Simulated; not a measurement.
# Calculated records

```xyz
3
Lattice="4.438 0.000 0.000 -2.219 3.843 0.000 0.000 0.000 4.293" Properties=species:S:1:pos:R:3 pbc="T T T" subject="SrGeAu in the AlB2 type: phonon-mediated transition temperature" method="DFT PBEsol, scalar-relativistic, plane waves, PAW; PAW set soft_1" program="unnamed code" settings_of_one_run="cutoff 420 eV, 6×6×6 k-mesh, Methfessel-Paxton occupations, smearing width 0.2 eV, 12×12×12 scattering mesh, 3×3×2 q-mesh, PAW set soft 1" cost="8 runs, 25 min in all on 4 threads of Arm Neoverse V2, shared host (the runs of this entry)" notes="The structure was built from a prototype and need not be the compound’s stable phase. The resistivity is not converged: the component that moves most changes by 27 % between the two finest meshes at 300 K. No spin–orbit coupling, which matters for Au. The structure is a hand-built model. By the run’s own test λ is not converged in the fine mesh: it moves by 12 % between the two finest, and by up to 499 % in the other runs. The run’s transport test calls it not converged in the mesh; ρ(300 K) moves by 27 % in the component that moves most. These meshes are coarse. The compound is a prototype filled by a generator; whether it can be made, and whether it orders so, was not tested. μ* is a typed number, phonons are harmonic, and spin fluctuations are left out; at μ* = 0.13 McMillan’s formula turns 1 % in λ into about 2.7 % in Tc." meshes="q 3×3×2, k 6×6×6, scattering 12×12×12" coupling_constant_lambda="0.740" log_mean_phonon_energy_omega_log="7.19 meV" allen_dynes_tc_at_mu_star_0p1="3.46 K" allen_dynes_tc_at_mu_star_0p13="2.7 K" anisotropic_eliashberg_tc_at_mu_star_0p1="3.93 K" anisotropic_eliashberg_tc_at_mu_star_0p13="3.25 K"
Sr    0.000    0.000    0.000
Ge    0.000    2.562    2.147
Au    2.219    1.281    2.147
```

[Logs are printed without paths, hosts, clocks, repeated set-up lines and the standing remarks that a program may print on its own settings, such as how far it seeks lower states.]

[Hosts, paths, dates, database ids (printed as entryN), source tags and the programs' standing remarks are cut or masked in the printed files.]
